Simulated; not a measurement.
# Simulated STM of Cu(100)-(3x1)-In surface alloy, part 2 of 3

Aim: Tersoff-Hamann images and vacuum spectra of Cu(100)-(3x1)-In surface alloy.

Plane-wave DFT, PBE-D3(BJ), built-in PAW (the session's first sound run).

So far, work function, upper face (eV): step 2 (relaxation) 4.29.

### 3. Images and spectra

This step: plane-wave DFT, PBE-D3(BJ), built-in PAW; Tersoff-Hamann images.

In the Tersoff-Hamann model the current follows the density of the states between the Fermi level and the bias, at the tip's place. That density is a faint tail, so the mesh is dense, empty bands are added and converged tightly, and narrow windows give the spectrum.

File input.yaml:

```yaml
crystal:
  lattice:
    - [7.6579664403, 0.0, 0.0]
    - [0.0, 2.5526554801, 0.0]
    - [0.0, 0.0, 22.875]
  atoms:
    - { symbol: Cu, position: [0.1666666667, 0.5, 0.3715846995] }
    - { symbol: Cu, position: [0.5000000017, 0.5, 0.3715846995] }
    - { symbol: Cu, position: [0.8333333317, 0.5, 0.3715846995] }
    - { symbol: Cu, position: [1.7e-09, 0.0, 0.4504918033] }
    - { symbol: Cu, position: [0.3333333317, 0.0, 0.4504918033] }
    - { symbol: Cu, position: [0.6666666667, 0.0, 0.4504918033] }
    - { symbol: Cu, position: [0.1666666667, 0.5, 0.5269288976] }
    - { symbol: Cu, position: [0.5029337843, 0.5, 0.5286762982] }
    - { symbol: Cu, position: [0.830399549, 0.5, 0.5286762982] }
    - { symbol: Cu, position: [0.0070550462, 0.0, 0.6036433119] }
    - { symbol: Cu, position: [0.3262782872, 0.0, 0.6036433119] }
    - { symbol: In, position: [0.6666666667, 0.0, 0.6311439904] }
kpoints:
  mp_grid: { grid: [8, 24, 1] }
hamiltonian:
  xc: pbe
  dispersion: d3bj
scf:
  occupations: { method: fermi_dirac, width: 0.05 }
  convergence: { dr2_threshold: 1.0e-09 }
  n_extra_bands: 25
efield:
  axis: 3
  dipole_correction: true
  ramp_position: 0.97
  ramp_width: 0.06
output:
  band_densities:
    - { e_range: [-0.1, 0] }
    - { e_range: [-0.5, 0] }
    - { e_range: [-1.0, 0] }
    - { e_range: [0, 0.1] }
    - { e_range: [0, 0.5] }
    - { e_range: [0, 1.0] }
    - { e_range: [-2.0, -1.8] }
    - { e_range: [-1.8, -1.6] }
    - { e_range: [-1.6, -1.4] }
    - { e_range: [-1.4, -1.2] }
    - { e_range: [-1.2, -1.0] }
    - { e_range: [-1.0, -0.8] }
    - { e_range: [-0.8, -0.6] }
    - { e_range: [-0.6, -0.4] }
    - { e_range: [-0.4, -0.2] }
    - { e_range: [-0.2, 0.0] }
    - { e_range: [0.0, 0.2] }
    - { e_range: [0.2, 0.4] }
    - { e_range: [0.4, 0.6] }
    - { e_range: [0.6, 0.8] }
    - { e_range: [0.8, 1.0] }
    - { e_range: [1.0, 1.2] }
    - { e_range: [1.2, 1.4] }
    - { e_range: [1.4, 1.6] }
    - { e_range: [1.6, 1.8] }
    - { e_range: [1.8, 2.0] }
  band_residual_tolerance: 0.0001
  dos: { projected: true, e_range: [-5, 4] }
  write_potential: true
  write_density: true
  volumetric_format: npy
```

Command:

```
$ dft run input.yaml --threads 4 --pin off --max-ram 6144MiB --backend cpu --events-out ev --progress --plain --runs-dir out
```

Numbers of over 12 decimals in the logs are rounded to 6 here.

Log:

```text
[...]
Crystal: 12 atoms, lattice volume = 447.164 Å³
Basis set: ecut = 420 eV, 8781 PW (Γ)
Bands: 136, of which v1, the nominal top of the filled ones, is band 111 counted from 1 (110 counted from 0)
Symmetry: 4 space group operations
[...]
k-points: 65 of 192
[...]
SCF iter   1: F=—  HF=-78476.186939 eV  |F-HF|=—  |Δ(HF+E_count)|=         —  Δρ=1.77e-3  dr2=6.97e-2  ethr=1.77e-3  p=0.029 e·Å  D=1.17e-2 V/Å  ΔV_dip=-0.27 eV  dr2_dipole=1.60e-2  V_vac-E_F(+/−)=4.19/4.46 eV  ⟨swp⟩=7.7  Hψ=38448  notcnv=0  defer=541
[...]
SCF iter  12: F=-78476.201539 eV  HF=-78476.201539 eV  |F-HF|=4.37e-10  |Δ(HF+E_count)|=   5.21e-9  Δρ=4.53e-7  dr2=9.30e-10  ethr=1.00e-12  p=0.023 e·Å  D=9.42e-3 V/Å  ΔV_dip=-0.22 eV  dr2_dipole=6.48e-11  V_vac-E_F(+/−)=4.31/4.52 eV  ⟨swp⟩=18.7  Hψ=49250  notcnv=0
SCF 1 converged in 12 iterations: F = -78476.201539 eV  dr2 = 9.30e-10
[...]
SCF converged after 12 iterations
Free energy (F): -78476.201539 eV
[...]
Internal energy: -78476.170813 eV  (E = F + TS)
E sigma→0 (E₀):  -78476.186176 eV
Entropy (-TS):   -0.030725 eV (-2.560 meV/atom)
Fermi energy:    2.618899 eV
Dipole field:    D = 0.009426 V/Å  (p = 0.023293 e·Å, saw-weighted, corrected)
Work function:   Φ+ = 4.3058 eV   Φ− = 4.5214 eV
[...]
--- Band table (eV; the first three rows and the last of 65) ---
  k-point 0: bands = [... 107 lower, 1.0955, 1.1056, 1.1228, 1.1429, 1.1817, 1.8084, 1.9973, 3.0157, ... 21 higher]
  k-point 1: bands = [... 107 lower, 1.1072, 1.1169, 1.1208, 1.1760, 1.1765, 1.8784, 2.0745, 3.0961, ... 21 higher]
  k-point 2: bands = [... 107 lower, 1.1022, 1.1180, 1.1261, 1.1679, 1.3747, 2.0615, 2.2765, 3.3156, ... 21 higher]
  k-point 64: bands = [... 107 lower, 2.7371, 2.9249, 3.2162, 3.3785, 3.5963, 4.2370, 4.6726, 4.8411, ... 21 higher]
--- Band densities, each state counted as filled ---
  window                                       electrons  max residual (eV)  cut levels
  e_range: [-0.1, 0]                            0.291667             3.5e-6           0
  e_range: [-0.5, 0]                            2.114583             3.5e-6           0
  e_range: [-1, 0]                              4.437500             3.5e-6           0
  e_range: [0, 0.1]                             0.333333             5.8e-6           0
  e_range: [0, 0.5]                             2.000000             1.5e-5           0
  e_range: [0, 1]                               3.645833             2.0e-5           0
  e_range: [-2, -1.8]                           9.468750             2.4e-6           0
  e_range: [-1.8, -1.6]                        10.645833             2.3e-6           0
  e_range: [-1.6, -1.4]                         7.260417             2.1e-6           0
  e_range: [-1.4, -1.2]                         1.687500             1.7e-6           0
  e_range: [-1.2, -1]                           1.052083             1.3e-6           0
  e_range: [-1, -0.8]                           1.177083             2.3e-6           0
  e_range: [-0.8, -0.6]                         0.729167             2.4e-6           0
  e_range: [-0.6, -0.4]                         0.885417             2.4e-6           0
  e_range: [-0.4, -0.2]                         0.854167             2.5e-6           0
  e_range: [-0.2, 0]                            0.791667             3.5e-6           0
  e_range: [0, 0.2]                             0.677083             1.5e-5           0
  e_range: [0.2, 0.4]                           0.739583             1.5e-5           0
  e_range: [0.4, 0.6]                           0.906250             1.5e-5           0
  e_range: [0.6, 0.8]                           0.635417             2.0e-5           0
  e_range: [0.8, 1]                             0.687500             1.5e-5           0
  e_range: [1, 1.2]                             0.802083             4.9e-5           0
  e_range: [1.2, 1.4]                           0.791667             4.1e-5           0
  e_range: [1.4, 1.6]                           0.625000             7.1e-6           0
  e_range: [1.6, 1.8]                           0.875000             6.9e-6           0
  e_range: [1.8, 2]                             0.781250             6.8e-6           0
```

Wall time 4.4 min (4 threads of Arm Neoverse V1, shared host); peak memory 4.2 GiB; 18 min of CPU time.

The column dr2 measures how far the density is from self-consistency, as an energy; F and HF (Harris–Foulkes) agree once it is small.

This step gave:

```yaml
energy_at_zero_smearing: -78476.1862 eV
work_function_upper_face: 4.306 eV
work_function_lower_face: 4.521 eV
dipole_along_the_normal: 0.02329 e·Å
decay_constant_at_minus_0p1_v: 1.153 Å⁻¹
decay_constant_at_minus_0p5_v: 1.147 Å⁻¹
decay_constant_at_minus_1_v: 1.161 Å⁻¹
decay_constant_at_plus_0p1_v: 1.160 Å⁻¹
decay_constant_at_plus_0p5_v: 1.092 Å⁻¹
decay_constant_at_plus_1_v: 1.092 Å⁻¹
step_between_the_vacuum_levels: -0.2156 eV
```

Tip height over the top atom over a1 and a2. Constant current at the density 3.850e-05 e/Å^3, sample bias +0.1 V.

Ten even steps from '_' (1.68 Å) to '@' (2.93 Å):
```
::....________....::--==**##%%%%@@@@@@@@@@%%%%##**==--
::....________....::--==++##%%%%@@@@@@@@@@%%%%##++==--
::..____________..::--==++##%%%%@@@@@@@@@@%%%%##++==--
::..____________..::--==++##%%%%@@@@@@@@@@%%%%##++==--
::..____________..::--==++##%%%%@@@@@@@@@@%%%%##++==--
::..____________..::--==++**##%%@@@@@@@@@@%%##**++==--
::..____________..::--==++**##%%@@@@@@@@@@%%##**++==--
::..____________..::--==++**##%%@@@@@@@@@@%%##**++==--
::..____________..::--==++**##%%@@@@@@@@@@%%##**++==--
::..____________..::--==++**##%%@@@@@@@@@@%%##**++==--
::..____________..::--==++**##%%@@@@@@@@@@%%##**++==--
::..____________..::--==++**##%%@@@@@@@@@@%%##**++==--
::..____________..::--==++##%%%%@@@@@@@@@@%%%%##++==--
::..____________..::--==++##%%%%@@@@@@@@@@%%%%##++==--
::..____________..::--==++##%%%%@@@@@@@@@@%%%%##++==--
::....________....::--==++##%%%%@@@@@@@@@@%%%%##++==--
::....________....::--==**##%%%%@@@@@@@@@@%%%%##**==--
::....________....::--==**##%%%%@@@@@@@@@@%%%%##**==--
```
Columns: a1 from 0 to 0.963; rows upwards: a2 from 0 to 0.944.

Tip height over the top atom over a1 and a2. Constant current at the density 4.038e-04 e/Å^3, sample bias +0.5 V.

Ten even steps from '_' (2.11 Å) to '@' (2.90 Å):
```
____________________..::--++**%%@@@@@@@@@@%%**++--::..
____________________..::--++**%%@@@@@@@@@@%%**++--::..
______________________..--++**%%@@@@@@@@@@%%**++--..__
______________________..--==**##%%@@@@@@%%##**==--..__
______________________..--==**##%%@@@@@@%%##**==--..__
______________________..::==**##%%@@@@@@%%##**==::..__
______________________..::==**##%%@@@@@@%%##**==::..__
______________________..::==**##%%@@@@@@%%##**==::..__
______________________..::==**##%%@@@@@@%%##**==::..__
______________________..::==**##%%@@@@@@%%##**==::..__
______________________..::==**##%%@@@@@@%%##**==::..__
______________________..::==**##%%@@@@@@%%##**==::..__
______________________..--==**##%%@@@@@@%%##**==--..__
______________________..--==**##%%@@@@@@%%##**==--..__
______________________..--++**%%@@@@@@@@@@%%**++--..__
____________________..::--++**%%@@@@@@@@@@%%**++--::..
____________________..::--++**%%@@@@@@@@@@%%**++--::..
____________________..::--++**%%@@@@@@@@@@%%**++--::..
```
Columns: a1 from 0 to 0.963; rows upwards: a2 from 0 to 0.944.

Tip height over the top atom over a1 and a2. Constant current at the density 3.202e-05 e/Å^3, sample bias +1 V.

Ten even steps from '_' (3.69 Å) to '@' (4.28 Å):
```
..________________..::--==**##%%@@@@@@@@@@%%##**==--::
..________________..::--==**##%%@@@@@@@@@@%%##**==--::
..________________..::--==**##%%@@@@@@@@@@%%##**==--::
..________________..::--==**##%%@@@@@@@@@@%%##**==--::
..________________..::--==**##%%@@@@@@@@@@%%##**==--::
..________________....--==++##%%@@@@@@@@@@%%##++==--..
..________________....--==++##%%@@@@@@@@@@%%##++==--..
..________________....--==++##%%@@@@@@@@@@%%##++==--..
..________________....--==++##%%@@@@@@@@@@%%##++==--..
..________________....--==++##%%@@@@@@@@@@%%##++==--..
..________________....--==++##%%@@@@@@@@@@%%##++==--..
..________________....--==++##%%@@@@@@@@@@%%##++==--..
..________________..::--==**##%%@@@@@@@@@@%%##**==--::
..________________..::--==**##%%@@@@@@@@@@%%##**==--::
..________________..::--==**##%%@@@@@@@@@@%%##**==--::
..________________..::--==**##%%@@@@@@@@@@%%##**==--::
..________________..::--==**##%%@@@@@@@@@@%%##**==--::
..________________..::--==**##%%@@@@@@@@@@%%##**==--::
```
Columns: a1 from 0 to 0.963; rows upwards: a2 from 0 to 0.944.

Tip height over the top atom over a1 and a2. Constant current at the density 2.296e-05 e/Å^3, sample bias -1 V.

Values in Å, 12 rows by 16 columns, each cell a mean:
```
3.71 3.62 3.57 3.57 3.63 3.72 3.86 4.01 4.13 4.22 4.26 4.26 4.22 4.12 3.99 3.85
3.71 3.62 3.57 3.57 3.63 3.72 3.86 4.01 4.13 4.22 4.26 4.26 4.21 4.12 3.99 3.85
3.71 3.62 3.57 3.57 3.62 3.72 3.86 4.00 4.13 4.22 4.26 4.26 4.21 4.12 3.99 3.85
3.71 3.62 3.57 3.57 3.62 3.72 3.86 4.00 4.12 4.22 4.26 4.26 4.21 4.11 3.99 3.85
3.71 3.62 3.57 3.57 3.62 3.72 3.86 4.00 4.12 4.21 4.26 4.26 4.21 4.11 3.99 3.85
3.71 3.61 3.57 3.57 3.62 3.72 3.86 4.00 4.12 4.21 4.26 4.26 4.21 4.11 3.99 3.85
3.71 3.62 3.57 3.57 3.62 3.72 3.86 4.00 4.12 4.21 4.26 4.26 4.21 4.11 3.99 3.85
3.71 3.62 3.57 3.57 3.62 3.72 3.86 4.00 4.12 4.21 4.26 4.26 4.21 4.11 3.99 3.85
3.71 3.62 3.57 3.57 3.62 3.72 3.86 4.00 4.12 4.22 4.26 4.26 4.21 4.12 3.99 3.85
3.71 3.62 3.57 3.57 3.63 3.72 3.86 4.00 4.13 4.22 4.26 4.26 4.21 4.12 3.99 3.85
3.71 3.62 3.57 3.57 3.63 3.72 3.86 4.01 4.13 4.22 4.26 4.26 4.22 4.12 3.99 3.85
3.71 3.62 3.57 3.58 3.63 3.72 3.86 4.01 4.13 4.22 4.26 4.26 4.22 4.12 3.99 3.85
```
Columns: a1 from 0 to 0.963; rows upwards: a2 from 0 to 0.944.

Density over a1 and a2. Constant height 4 Å over the top atom, sample bias +0.1 V.

Values in units of 1e-6 e/Å³, 12 rows by 16 columns, each cell a mean:
```
0.5 0.3 0.2 0.2 0.3 0.5 0.9 1.4 2.0 2.5 2.9 2.9 2.5 1.9 1.4 0.9
0.5 0.3 0.2 0.2 0.3 0.5 0.9 1.4 2.0 2.5 2.9 2.9 2.5 1.9 1.4 0.9
0.5 0.3 0.2 0.2 0.3 0.5 0.9 1.4 2.0 2.5 2.9 2.8 2.5 1.9 1.3 0.9
0.5 0.3 0.2 0.2 0.3 0.5 0.9 1.4 2.0 2.5 2.9 2.8 2.5 1.9 1.3 0.9
0.5 0.3 0.2 0.2 0.3 0.5 0.9 1.4 1.9 2.5 2.8 2.8 2.5 1.9 1.3 0.9
0.5 0.3 0.2 0.2 0.3 0.5 0.9 1.4 1.9 2.5 2.8 2.8 2.5 1.9 1.3 0.9
0.5 0.3 0.2 0.2 0.3 0.5 0.9 1.4 1.9 2.5 2.8 2.8 2.5 1.9 1.3 0.9
0.5 0.3 0.2 0.2 0.3 0.5 0.9 1.4 2.0 2.5 2.8 2.8 2.5 1.9 1.3 0.9
0.5 0.3 0.2 0.2 0.3 0.5 0.9 1.4 2.0 2.5 2.9 2.8 2.5 1.9 1.3 0.9
0.5 0.3 0.2 0.2 0.3 0.5 0.9 1.4 2.0 2.5 2.9 2.9 2.5 1.9 1.4 0.9
0.5 0.3 0.2 0.2 0.3 0.5 0.9 1.4 2.0 2.5 2.9 2.9 2.5 1.9 1.4 0.9
0.5 0.3 0.2 0.2 0.3 0.5 0.9 1.4 2.0 2.6 2.9 2.9 2.5 1.9 1.4 0.9
```
Columns: a1 from 0 to 0.963; rows upwards: a2 from 0 to 0.944.

Table of local density of states 4 A over the top atom by energy, zero at the Fermi level; values in e/(Å³ eV):

| energy (eV) | mean over the cell | over In (atom 12) | over Cu (atom 10) |
| --- | --- | --- | --- |
| -1.90 | 7.2e-6 | 1.2e-5 | 5.4e-6 |
| -1.70 | 6.7e-6 | 1.2e-5 | 4.5e-6 |
| -1.50 | 1.2e-5 | 2.5e-5 | 5.8e-6 |
| -1.30 | 1.3e-5 | 3.0e-5 | 5.4e-6 |
| -1.10 | 4.6e-6 | 9.2e-6 | 2.6e-6 |
| -0.90 | 2.2e-5 | 4.2e-5 | 1.2e-5 |
| -0.70 | 2.5e-5 | 5.2e-5 | 1.3e-5 |
| -0.50 | 2.5e-5 | 4.9e-5 | 1.4e-5 |
| -0.30 | 2.0e-5 | 4.1e-5 | 1.1e-5 |
| -0.10 | 2.2e-5 | 3.9e-5 | 1.5e-5 |
| -0.05 | 1.5e-5 | 2.9e-5 | 8.3e-6 |
| 0.05 | 1.3e-5 | 3.0e-5 | 5.7e-6 |
| 0.10 | 1.6e-5 | 2.9e-5 | 9.9e-6 |
| 0.30 | 2.9e-5 | 4.1e-5 | 2.4e-5 |
| 0.50 | 4.9e-5 | 1.0e-4 | 2.5e-5 |
| 0.70 | 4.4e-5 | 8.4e-5 | 2.6e-5 |
| 0.90 | 2.2e-5 | 4.6e-5 | 1.3e-5 |
| 1.10 | 5.2e-5 | 9.4e-5 | 3.4e-5 |
| 1.30 | 8.7e-5 | 1.3e-4 | 6.9e-5 |
| 1.50 | 8.5e-5 | 1.3e-4 | 6.5e-5 |
| 1.70 | 1.0e-4 | 1.5e-4 | 8.5e-5 |
| 1.90 | 5.5e-5 | 7.5e-5 | 4.8e-5 |

States from 0 to 0.1 eV. The planar mean of the window's density by height over the top atom:

| height over the top atom (Å) | planar mean of the window's density (e/Å³) |
| --- | --- |
| 1.50 | 2.8e-4 |
| 1.75 | 1.8e-4 |
| 2.00 | 1.1e-4 |
| 2.25 | 6.5e-5 |
| 2.50 | 3.8e-5 |
| 2.75 | 2.2e-5 |
| 3.00 | 1.3e-5 |
| 3.25 | 7.4e-6 |
| 3.50 | 4.2e-6 |
| 3.75 | 2.4e-6 |
| 4.00 | 1.3e-6 |
| 4.25 | 7.4e-7 |
| 4.50 | 4.1e-7 |
| 4.75 | 2.3e-7 |
| 5.00 | 1.3e-7 |
| 5.25 | 6.9e-8 |
| 5.50 | 3.8e-8 |
| 5.75 | 2.1e-8 |
| 6.00 | 1.1e-8 |
| 6.25 | 6.3e-9 |
| 6.50 | 3.4e-9 |
| 6.75 | 1.9e-9 |

Projected DOS per atom over height of the atomic layer and energy from the Fermi level. Layers: Cu3 Cu3 Cu3 Cu2 In from below.

Ten even steps from '_' (0.08 states/eV) to '@' (5.23 states/eV), each cell a mean:
```
__________
__________
__________
__________
__________
________..
__________
__________
__________
__________
__________
__________
..________
@@**====__
@@****@@__
@@++++@@__
******##__
--++**++__
::======__
..++==::__
..----..__
__..::____
```
Columns: height of the atomic layer (Å) from 8.5 to 14.4 (not evenly spaced); rows upwards: energy from the Fermi level (eV) from -4.97 to 3.92.

Band density in the ca plane at fractional y = 0.000, with atoms of Cu and In within 0.2 Å of it.

Values in units of 1e-2 Å⁻³, 11 rows by 16 columns, each cell a mean:
```
0.0 0.1 0.1 0.2 0.9 0.1 0.1 0.5 0.3 0.0 0.0 0.0 0.0 0.0 0.0 0.0
0.0 0.1 0.1 0.1 0.1 0.1 0.1 0.1 0.1 0.1 0.0 0.0 0.0 0.0 0.0 0.0
0.0 0.1 0.2 0.1 0.3 0.1 0.1 0.2 0.1 0.1 0.0 0.0 0.0 0.0 0.0 0.0
0.0 0.1 0.2 0.2 2.3 0.2 0.1 0.2 0.2 0.2 0.0 0.0 0.0 0.0 0.0 0.0
0.0 0.1 0.2 0.1 0.3 0.1 0.1 0.2 0.1 0.1 0.0 0.0 0.0 0.0 0.0 0.0
0.0 0.1 0.1 0.1 0.1 0.1 0.1 0.1 0.1 0.1 0.0 0.0 0.0 0.0 0.0 0.0
0.0 0.1 0.1 0.1 0.8 0.1 0.1 0.4 0.3 0.0 0.0 0.0 0.0 0.0 0.0 0.0
0.0 0.1 0.1 0.2 1.6 0.1 0.1 1.2 0.6 0.0 0.0 0.0 0.0 0.0 0.0 0.0
0.0 0.1 0.2 0.1 0.1 0.1 0.1 0.2 0.2 0.0 0.0 0.0 0.0 0.0 0.0 0.0
0.0 0.1 0.2 0.1 0.1 0.1 0.1 0.2 0.2 0.0 0.0 0.0 0.0 0.0 0.0 0.0
0.0 0.1 0.1 0.2 1.5 0.1 0.1 1.2 0.6 0.0 0.0 0.0 0.0 0.0 0.0 0.0
```
Columns run along c (16.0 Å, from fractional 0.27 to 0.97 of the cell), rows up along a (7.7 Å). Atoms in or near the plane, at fractional coordinates: Cu at (0.45, 0.00), Cu at (0.45, 0.33), Cu at (0.45, 0.67), Cu at (0.60, 0.01), Cu at (0.60, 0.33), In at (0.63, 0.67).

(Continued in part 3 of 3.)

[Logs are printed without paths, hosts, clocks, repeated set-up lines and the standing remarks that a program may print on its own settings, such as how far it seeks lower states.]

[Hosts, paths, dates, database ids (printed as entryN), source tags and the programs' standing remarks are cut or masked in the printed files.]
